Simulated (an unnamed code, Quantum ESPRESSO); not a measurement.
# Mode couplings of AgAu in the L10 ordering in a second program, part 2 of 5

Each step names its level of theory.

So far. Step 2 (Tight relaxation): The largest force is now zero by symmetry and the largest stress component 0.0022 GPa. Step 3 (Ground state with pw.x): With these potentials, mesh and smearing the cell is at -0.37 GPa. The relaxed cell has a = 2.813, c = 4.103 Å (conventional setting).

The structure was built from a prototype and need not be the compound's stable phase.

### Step 4. Second program, linear response: Gaussian smearing of 0.2 eV

Level of this step: DFT LDA, scalar-relativistic, plane waves, GBRV ultrasoft pseudopotentials (Quantum ESPRESSO).

ph.x gives each mode's frequency and linewidth; λ of a mode follows from Gaussian double-delta sums over the k mesh, here at four widths.

File ph.in:

```
phonons and couplings
 &inputph
    prefix='x',
    outdir='./tmp',
    tr2_ph=1.0d-15,
    fildyn='x.dyn',
    fildvscf='dvscf',
    ldisp=.true.,
    nq1=2,
    nq2=2,
    nq3=2,
    electron_phonon='simple',
    el_ph_ngauss=0,
    el_ph_sigma=0.00734986,
    el_ph_nsigma=4,
    alpha_mix(1)=0.5,
    amass(1)=107.8682,
    amass(2)=196.9666,
 /
```

Started as:

```
$ OMP_NUM_THREADS=1 mpirun -n 4 ph.x -nk 4 -in ph.in > ph.x.log
```

What it wrote:

```text
[banner, memory and clock lines left out]
Program PHONON v.7.5

     ./tmp/x.save/

     IMPORTANT: XC functional enforced from input :
     Exchange-correlation= PZ
                           (   1   1   0   0   0   0   0)
     Any further DFT definition will be discarded
     Please, verify this is what you really want

     G-vector sticks info

     Check: negative core charge=   -0.000002
     Reading collected, re-writing distributed wavefunctions in ./tmp/

     Dynamical matrices for ( 2, 2, 2)  uniform grid of q-points
     (   6 q-points):
       N         xq(1)         xq(2)         xq(3)
       1   0.000000000   0.000000000   0.000000000
       2   0.000000000   0.000000000  -0.342827798
       3   0.000000000  -0.500000000   0.000000000
       4   0.000000000  -0.500000000  -0.342827798
       5  -0.500000000  -0.500000000   0.000000000
       6  -0.500000000  -0.500000000  -0.342827798

     Number and degeneracy of irreps per q-point
       N         xq(1)         xq(2)         xq(3)   N irreps
       1   0.000000000   0.000000000   0.000000000       4
        1   1   2   2
       2   0.000000000   0.000000000  -0.342827798       4
        1   2   1   2
       3   0.000000000  -0.500000000   0.000000000       6
     No degeneracy
       4   0.000000000  -0.500000000  -0.342827798       6
     No degeneracy
       5  -0.500000000  -0.500000000   0.000000000       4
        1   1   2   2
       6  -0.500000000  -0.500000000  -0.342827798       4
        1   2   1   2

     Saving dvscf to file. Distribute only q points, not irreducible representations.

     Calculation of q =    0.0000000   0.0000000   0.0000000

     phonons and couplings

     bravais-lattice index     =            6
     lattice parameter (alat)  =       5.3165  a.u.
     unit-cell volume          =     219.1599 (a.u.)^3
     number of atoms/cell      =            2
     number of atomic types    =            2
     kinetic-energy cut-off    =      45.0000  Ry
     charge density cut-off    =     360.0000  Ry
     convergence threshold     =      1.0E-15
     beta                      =       0.5000
     number of iterations used =            4
     Exchange-correlation= PZ
                           (   1   1   0   0   0   0   0)

     celldm(1)=    5.31646  celldm(2)=    0.00000  celldm(3)=    1.45846
     celldm(4)=    0.00000  celldm(5)=    0.00000  celldm(6)=    0.00000

     crystal axes: (cart. coord. in units of alat)
               a(1) = (  1.0000  0.0000  0.0000 )
               a(2) = (  0.0000  1.0000  0.0000 )
               a(3) = (  0.0000  0.0000  1.4585 )

     reciprocal axes: (cart. coord. in units 2 pi/alat)
               b(1) = (  1.0000  0.0000  0.0000 )
               b(2) = (  0.0000  1.0000  0.0000 )
               b(3) = (  0.0000  0.0000  0.6857 )

     Atoms inside the unit cell:

     Cartesian axes

     site n.  atom      mass           positions (alat units)
        1  Ag    107.8682   tau(    1) = (    0.00000    0.00000    0.00000  )
        2  Au    196.9666   tau(    2) = (    0.50000    0.50000    0.72923  )

     Computing dynamical matrix for
                    q = (   0.0000000   0.0000000   0.0000000 )

     17 Sym.Ops. (with q -> -q+G )

     G cutoff =  257.7434  (  25283 G-vectors)     FFT grid: ( 36, 36, 48)
     G cutoff =  128.8717  (   8893 G-vectors)  smooth grid: ( 24, 24, 36)

     number of k points=    60  Gaussian smearing, width (Ry)=  0.0147

     PseudoPot. # 1 for Ag read from file:
     ./pseudo/Ag.upf
     Pseudo is Ultrasoft + core correction, Zval = 19.0
     Using radial grid of  887 points,  6 beta functions with:
                l(1) =   0
                l(2) =   0
                l(3) =   1
                l(4) =   1
                l(5) =   2
                l(6) =   2
     Q(r) pseudized with  6 coefficients,  rinner =    1.300   1.300   1.300
                                                       1.300   1.300

     PseudoPot. # 2 for Au read from file:
     ./pseudo/Au.upf
     Pseudo is Ultrasoft + core correction, Zval = 11.0
     Using radial grid of  985 points,  7 beta functions with:
                l(1) =   0
                l(2) =   0
                l(3) =   1
                l(4) =   1
                l(5) =   2
                l(6) =   2
                l(7) =   3
     Q(r) pseudized with  6 coefficients,  rinner =    1.900   1.900   1.900
                                                       1.900   1.900   1.900
                                                       1.900

     Mode symmetry, D_4h(4/mmm) point group:

     Atomic displacements:
     There are    4 irreducible representations

     Representation     1      1 modes -  To be done

     Representation     2      1 modes -  To be done

     Representation     3      2 modes -  To be done

     Representation     4      2 modes -  To be done

     Alpha used in Ewald sum =   2.8000

     Representation #   1 mode #   1

     Self-consistent Calculation

     Pert. #  1: Fermi energy shift (Ry) =     0.0000E+00     0.0000E+00

      thresh= 1.000E-02 alpha_mix =  0.500 |ddv_scf|^2 =  2.979E-04

     Pert. #  1: Fermi energy shift (Ry) =     0.0000E+00     0.0000E+00

      thresh= 1.726E-03 alpha_mix =  0.500 |ddv_scf|^2 =  6.166E-05

     Pert. #  1: Fermi energy shift (Ry) =     0.0000E+00     0.0000E+00

      thresh= 7.853E-04 alpha_mix =  0.500 |ddv_scf|^2 =  5.006E-07

     Pert. #  1: Fermi energy shift (Ry) =     0.0000E+00     0.0000E+00

      thresh= 7.075E-05 alpha_mix =  0.500 |ddv_scf|^2 =  1.572E-08

     Pert. #  1: Fermi energy shift (Ry) =     0.0000E+00     0.0000E+00

      thresh= 1.254E-05 alpha_mix =  0.500 |ddv_scf|^2 =  5.935E-11

     Pert. #  1: Fermi energy shift (Ry) =     0.0000E+00     0.0000E+00

      thresh= 7.704E-07 alpha_mix =  0.500 |ddv_scf|^2 =  2.223E-12

     Pert. #  1: Fermi energy shift (Ry) =     0.0000E+00     0.0000E+00

      thresh= 1.491E-07 alpha_mix =  0.500 |ddv_scf|^2 =  3.946E-14

     Pert. #  1: Fermi energy shift (Ry) =     0.0000E+00     0.0000E+00

      thresh= 1.986E-08 alpha_mix =  0.500 |ddv_scf|^2 =  2.166E-16

     End of self-consistent calculation

     Convergence has been achieved

     Representation #   2 mode #   2

     Self-consistent Calculation

     Pert. #  1: Fermi energy shift (Ry) =     0.0000E+00     0.0000E+00

      thresh= 1.000E-02 alpha_mix =  0.500 |ddv_scf|^2 =  6.667E-05

     Pert. #  1: Fermi energy shift (Ry) =     0.0000E+00     0.0000E+00

      thresh= 8.165E-04 alpha_mix =  0.500 |ddv_scf|^2 =  1.794E-05

     Pert. #  1: Fermi energy shift (Ry) =     0.0000E+00     0.0000E+00

      thresh= 4.236E-04 alpha_mix =  0.500 |ddv_scf|^2 =  1.674E-08

[...]
Pseudo is Ultrasoft + core correction, Zval = 11.0
     Using radial grid of  985 points,  7 beta functions with:
[...]
Q(r) pseudized with  6 coefficients,  rinner =    1.900   1.900   1.900
                                                       1.900   1.900   1.900
                                                       1.900

     atomic species   valence    mass     pseudopotential
     Ag               19.00   107.86820     Ag( 1.00)
     Au               11.00   196.96660     Au( 1.00)

     16 Sym. Ops., with inversion, found

   Cartesian axes

     site n.     atom                  positions (alat units)
         1        Ag     tau(   1) = (   0.0000000   0.0000000   0.0000000  )
         2        Au     tau(   2) = (   0.5000000   0.5000000   0.7292291  )

     number of k points=   120  Gaussian smearing, width (Ry)=  0.0147

     Number of k-points >= 100: set verbosity='high' to print them.

     Dense  grid:    25283 G-vectors     FFT dimensions: (  36,  36,  48)

     Smooth grid:     8893 G-vectors     FFT dimensions: (  24,  24,  36)

     Check: negative core charge=   -0.000002

     The potential is recalculated from file :
     ./tmp/_ph0/x.q_6/x.save/charge-density

     Starting wfcs are   22 atomic +    3 random wfcs

     Band Structure Calculation
     Davidson diagonalization with overlap

     ethr =  3.33E-11,  avg # of iterations = 19.2

     End of band structure calculation

     Number of k-points >= 100: set verbosity='high' to print the bands.

     the Fermi energy is    17.2920 ev

     Writing config to output data dir ./tmp/_ph0/x.q_6/x.save/ :
     XML data file

     phonons and couplings

     bravais-lattice index     =            6
     lattice parameter (alat)  =       5.3165  a.u.
     unit-cell volume          =     219.1599 (a.u.)^3
     number of atoms/cell      =            2
     number of atomic types    =            2
     kinetic-energy cut-off    =      45.0000  Ry
     charge density cut-off    =     360.0000  Ry
     convergence threshold     =      1.0E-15
     beta                      =       0.5000
     number of iterations used =            4
     Exchange-correlation= PZ
                           (   1   1   0   0   0   0   0)

     celldm(1)=    5.31646  celldm(2)=    0.00000  celldm(3)=    1.45846
     celldm(4)=    0.00000  celldm(5)=    0.00000  celldm(6)=    0.00000

     crystal axes: (cart. coord. in units of alat)
               a(1) = (  1.0000  0.0000  0.0000 )
               a(2) = (  0.0000  1.0000  0.0000 )
               a(3) = (  0.0000  0.0000  1.4585 )

     reciprocal axes: (cart. coord. in units 2 pi/alat)
               b(1) = (  1.0000  0.0000  0.0000 )
               b(2) = (  0.0000  1.0000  0.0000 )
               b(3) = (  0.0000  0.0000  0.6857 )

     Atoms inside the unit cell:

     Cartesian axes

     site n.  atom      mass           positions (alat units)
        1  Ag    107.8682   tau(    1) = (    0.00000    0.00000    0.00000  )
        2  Au    196.9666   tau(    2) = (    0.50000    0.50000    0.72923  )

     Computing dynamical matrix for
                    q = (  -0.5000000  -0.5000000  -0.3428278 )

     17 Sym.Ops. (with q -> -q+G )

     G cutoff =  257.7434  (  25283 G-vectors)     FFT grid: ( 36, 36, 48)
     G cutoff =  128.8717  (   8893 G-vectors)  smooth grid: ( 24, 24, 36)

     number of k points=   120  Gaussian smearing, width (Ry)=  0.0147

     PseudoPot. # 1 for Ag read from file:
     ./pseudo/Ag.upf
     Pseudo is Ultrasoft + core correction, Zval = 19.0
     Using radial grid of  887 points,  6 beta functions with:
[...]
l(6) =   2
     Q(r) pseudized with  6 coefficients,  rinner =    1.300   1.300   1.300
                                                       1.300   1.300

     PseudoPot. # 2 for Au read from file:
     ./pseudo/Au.upf
     Pseudo is Ultrasoft + core correction, Zval = 11.0
     Using radial grid of  985 points,  7 beta functions with:
                l(1) =   0
                l(2) =   0
                l(3) =   1
                l(4) =   1
                l(5) =   2
                l(6) =   2
                l(7) =   3
     Q(r) pseudized with  6 coefficients,  rinner =    1.900   1.900   1.900
                                                       1.900   1.900   1.900
                                                       1.900

     Mode symmetry, D_4h(4/mmm) point group:

     Atomic displacements:
     There are    4 irreducible representations

     Representation     1      1 modes -  To be done

     Representation     2      2 modes -  To be done

     Representation     3      1 modes -  To be done

     Representation     4      2 modes -  To be done

     Alpha used in Ewald sum =   2.8000

     Representation #   1 mode #   1

     Self-consistent Calculation

[...]
End of self-consistent calculation

     Convergence has been achieved

     Representation #   2 modes #   2   3

     Self-consistent Calculation

[...]
End of self-consistent calculation

     Convergence has been achieved

     Representation #   3 mode #   4

     Self-consistent Calculation

[...]
thresh= 4.374E-08 alpha_mix =  0.500 |ddv_scf|^2 =  1.288E-16

     End of self-consistent calculation

     Convergence has been achieved

     Representation #   4 modes #   5   6

     Self-consistent Calculation

      thresh= 1.000E-02 alpha_mix =  0.500 |ddv_scf|^2 =  5.072E-05

      thresh= 7.122E-04 alpha_mix =  0.500 |ddv_scf|^2 =  9.271E-07

      thresh= 9.628E-05 alpha_mix =  0.500 |ddv_scf|^2 =  3.114E-08

      thresh= 1.765E-05 alpha_mix =  0.500 |ddv_scf|^2 =  1.422E-10

      thresh= 1.193E-06 alpha_mix =  0.500 |ddv_scf|^2 =  6.667E-13

      thresh= 8.165E-08 alpha_mix =  0.500 |ddv_scf|^2 =  3.723E-14

      thresh= 1.929E-08 alpha_mix =  0.500 |ddv_scf|^2 =  9.913E-17

     End of self-consistent calculation

     Convergence has been achieved

     Number of q in the star =    1
     List of q in the star:
          1  -0.500000000  -0.500000000  -0.342827798

     Diagonalizing the dynamical matrix

     q = (   -0.500000000  -0.500000000  -0.342827798 )

 **************************************************************************
     freq (    1) =       2.591977 [THz] =      86.459047 [cm-1]
     freq (    2) =       3.615572 [THz] =     120.602513 [cm-1]
     freq (    3) =       4.046641 [THz] =     134.981428 [cm-1]
     freq (    4) =       4.046641 [THz] =     134.981428 [cm-1]
     freq (    5) =       4.772953 [THz] =     159.208583 [cm-1]
     freq (    6) =       4.772953 [THz] =     159.208583 [cm-1]
 **************************************************************************

     Mode symmetry, D_4h(4/mmm) point group:

     freq (   1-   1) =         86.5  [cm-1]   --> B_2g X_3  M_3
     freq (   2-   2) =        120.6  [cm-1]   --> A_2u X_4' M_4'
     freq (   3-   4) =        135.0  [cm-1]   --> E_g  X_5  M_5
     freq (   5-   6) =        159.2  [cm-1]   --> E_u  X_5' M_5'

     Gaussian Broadening:   0.007 Ry, ngauss=   0
     DOS =  5.923528 states/spin/Ry/Unit Cell at Ef= 17.326952 eV
     double delta at Ef =  0.000000
[...]
Gaussian Broadening:   0.015 Ry, ngauss=   0
     DOS =  4.888666 states/spin/Ry/Unit Cell at Ef= 17.291997 eV
     double delta at Ef =  1.028137
[...]
Gaussian Broadening:   0.022 Ry, ngauss=   0
     DOS =  4.591847 states/spin/Ry/Unit Cell at Ef= 17.269043 eV
     double delta at Ef =  6.241652
[...]
lambda(    5)=  0.0004   gamma=    0.04 GHz
     lambda(    6)=  0.0004   gamma=    0.04 GHz

     Gaussian Broadening:   0.029 Ry, ngauss=   0
     DOS =  4.347254 states/spin/Ry/Unit Cell at Ef= 17.253726 eV
     double delta at Ef = 11.599576
     lambda(    1)=  0.0915   gamma=    2.55 GHz
     lambda(    2)=  0.0047   gamma=    0.26 GHz
     lambda(    3)=  0.0054   gamma=    0.37 GHz
     lambda(    4)=  0.0054   gamma=    0.37 GHz
     lambda(    5)=  0.0034   gamma=    0.32 GHz
     lambda(    6)=  0.0034   gamma=    0.32 GHz
```

This step gave:

```
highest frequency, solved or plainly interpolated : 184.6 cm⁻¹
omega log against width                           : 8.717, 10.67, 11.05, 11.23 meV, at widths 0.1 to 0.4 eV
```

As ph.x prints them, no sum rule imposed; at the zone centre the sum is no linewidth. Double-delta sums:

```tsv
q1	q2	q3	star	mode	omega (meV)	lambda_q, sigma 0.1 eV	lambda_q, sigma 0.2 eV	lambda_q, sigma 0.3 eV	lambda_q, sigma 0.4 eV	half width at sigma 0.2 (meV)
0	0	0	1	1	-0.938	0	0	0	0	1.65e-4
0	0	0	1	2	-0.938	0	0	0	0	1.65e-4
0	0	0	1	3	-0.7749	0	0	0	0	0
0	0	0	1	4	12.54	5.00e-4	0.0277	0.0498	0.0528	0.004921
0	0	0	1	5	12.54	5.00e-4	0.0277	0.0498	0.0528	0.004921
0	0	0	1	6	21.54	0	0	0	1.00e-4	0
0	0	-0.5	1	1	7.08	0.6215	0.2165	0.1449	0.1123	0.01224
0	0	-0.5	1	2	7.08	0.6215	0.2165	0.1449	0.1123	0.01224
0	0	-0.5	1	3	9.776	0.3565	0.1177	0.0748	0.0574	0.0127
0	0	-0.5	1	4	9.776	0.3565	0.1177	0.0748	0.0574	0.0127
0	0	-0.5	1	5	13.37	9.00e-4	0.0171	0.0219	0.0183	0.003474
0	0	-0.5	1	6	18.04	0.0098	0.034	0.0352	0.0297	0.01249
0	-0.5	0	2	1	7.853	0	0.0053	0.0155	0.0203	3.72e-4
0	-0.5	0	2	2	9.07	0	0.0052	0.0153	0.0204	4.96e-4
0	-0.5	0	2	3	10.97	1.00e-4	0.0257	0.0606	0.0758	0.003474
0	-0.5	0	2	4	15.48	0	0.0017	0.0108	0.0166	4.55e-4
0	-0.5	0	2	5	17.58	0.0817	0.0853	0.0646	0.0524	0.02978
0	-0.5	0	2	6	21.05	0.0293	0.0464	0.0367	0.0304	0.0232
0	-0.5	-0.5	2	1	8.374	0	0	1.00e-4	0.001	0
0	-0.5	-0.5	2	2	8.994	0	0.0032	0.0126	0.0209	2.89e-4
0	-0.5	-0.5	2	3	9.227	0	0	0	4.00e-4	0
0	-0.5	-0.5	2	4	10.26	0	3.00e-4	0.001	0.0034	4.14e-5
0	-0.5	-0.5	2	5	22.01	0	0.0022	0.005	0.0058	0.001199
0	-0.5	-0.5	2	6	22.89	0	7.00e-4	0.0026	0.0042	3.72e-4
-0.5	-0.5	0	1	1	11.64	0	0	1.00e-4	0.0013	0
-0.5	-0.5	0	1	2	14.32	0.0025	0.0357	0.0329	0.0295	0.008271
-0.5	-0.5	0	1	3	14.32	0.0025	0.0357	0.0329	0.0295	0.008271
-0.5	-0.5	0	1	4	14.91	0	0	1.00e-4	0.0017	0
-0.5	-0.5	0	1	5	22.22	3.00e-4	0.0044	0.0051	0.0071	0.00244
-0.5	-0.5	0	1	6	22.22	3.00e-4	0.0044	0.0051	0.0071	0.00244
-0.5	-0.5	-0.5	1	1	10.72	0	0.0099	0.0602	0.0915	0.001282
-0.5	-0.5	-0.5	1	2	14.95	0	0	5.00e-4	0.0047	0
-0.5	-0.5	-0.5	1	3	16.74	0	0	7.00e-4	0.0054	0
-0.5	-0.5	-0.5	1	4	16.74	0	0	7.00e-4	0.0054	0
-0.5	-0.5	-0.5	1	5	19.74	0	0	4.00e-4	0.0034	0
-0.5	-0.5	-0.5	1	6	19.74	0	0	4.00e-4	0.0034	0
```

Mean over the q mesh without its centre; few wavevectors enter, so none of the widths can be taken as converged. Table of coupling constant λ, lambda by Gaussian width:

```tsv
Gaussian width (eV)	coupling constant λ, lambda
0.100	0.314
0.200	0.166
0.300	0.155
0.400	0.154
```

λ runs from 0.314 at 0.1 eV to 0.154 at 0.4 eV.

(Continued in part 3 of 5.)

[Logs are printed without paths, hosts, clocks, repeated set-up lines and the standing remarks that a program may print on its own settings, such as how far it seeks lower states.]

[Hosts, paths, dates, database ids (printed as entryN), source tags and the programs' standing remarks are cut or masked in the printed files.]
